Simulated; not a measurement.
# 1T-VSeTe bilayer, like faces together: dipole of the cell against applied field, fitted and tested on a withheld row

System: 1T-VSeTe bilayer, like faces together, 2 Te, 2 V and 2 Se in the cell. Cell as run: a = 3.360, b = 3.360, c = 27.428 Å, angles 90.0, 90.0, 120.0°, 6 atoms. From the study “1T-VSeTe bilayer (like faces together) in a perpendicular field”.

Method: plane-wave DFT, LDA, built-in PAW; response to a field along the normal, atoms held. The program's warnings: xc potential rough in thin density. There is no gap over 0.03 eV, with or without the field. The first relaxation ran with spin and lost its moment, and the later runs have none; other magnetic states were not tried. Spin-orbit coupling is left out, which matters for the bands of elements this heavy.

Computed values, one withheld:

```tsv
applied field (V/Å)	dipole of the cell (e·Å)
-0.3	-0.1989
-0.1	-0.0670
0	?
0.1	0.0649
0.5	0.3289
```

Q: Fit the rows given and predict the dipole of the cell at applied field = 0 V/Å.

**Law.** In a weak field the induced dipole is proportional to the field, so the points should lie on a straight line whose intercept is the permanent dipole. In symbols, p = c0 + c1 F, with dipole of the cell in e·Å.

**Fit.** Least squares on 4 rows: the means are 0.05 for F and 0.031975 for the value; the sums about the means are Sxx = 0.35 and Sxy = 0.230915. So c1 = Sxy/Sxx = 0.659757 and c0 = 0.031975 − c1 × 0.05 = -0.0010129.

```tsv
applied field (V/Å)	computed	fit	computed − fit
-0.3	-0.1989	-0.19894	0.00004
-0.1	-0.0670	-0.06699	-0.00001
0.1	0.0649	0.06496	-0.00006
0.5	0.3289	0.32887	0.00003
```

The slope, 0.66 e Å²/V, is the response of the cell; times 14.40 eV Å it is a polarisability volume α of 9.5 Å³. Over the cell's area of 9.78 Å², 4πα/A = 12.2 Å, which in a slab model is d (1 − 1/ε).

**Prediction.** At applied field = 0 V/Å the law predicts -0.00101 e·Å. The computed value is -0.0011 e·Å, 0.00009 below the prediction. The row lies between fitted rows, so this is an interpolation. The miss is 2.1 times the rms residual of the fit, 0.00004.

Wall times in the study that this comes from, which may hold more runs than are used here (LDA, VTeSe, 6 atoms, k-mesh 18×18×1, cutoff 420 eV), all on 4 threads of Intel Xeon Platinum 8488C (Sapphire Rapids), shared host:

| run | runs | wall time |
| --- | --- | --- |
| SCF, bands and DOS | 2 | 27 to 28 s each |
| SCF and bands | 3 | 15 to 16 s each |

[Logs are printed without paths, hosts, clocks, repeated set-up lines and the standing remarks that a program may print on its own settings, such as how far it seeks lower states.]

[Hosts, paths, dates, database ids (printed as entryN), source tags and the programs' standing remarks are cut or masked in the printed files.]

[Maps of the electrostatic potential energy from the program leave out the sawtooth potential of an applied field or a dipole correction, so their vacuum need not be flat; planar profiles and work functions include it.]
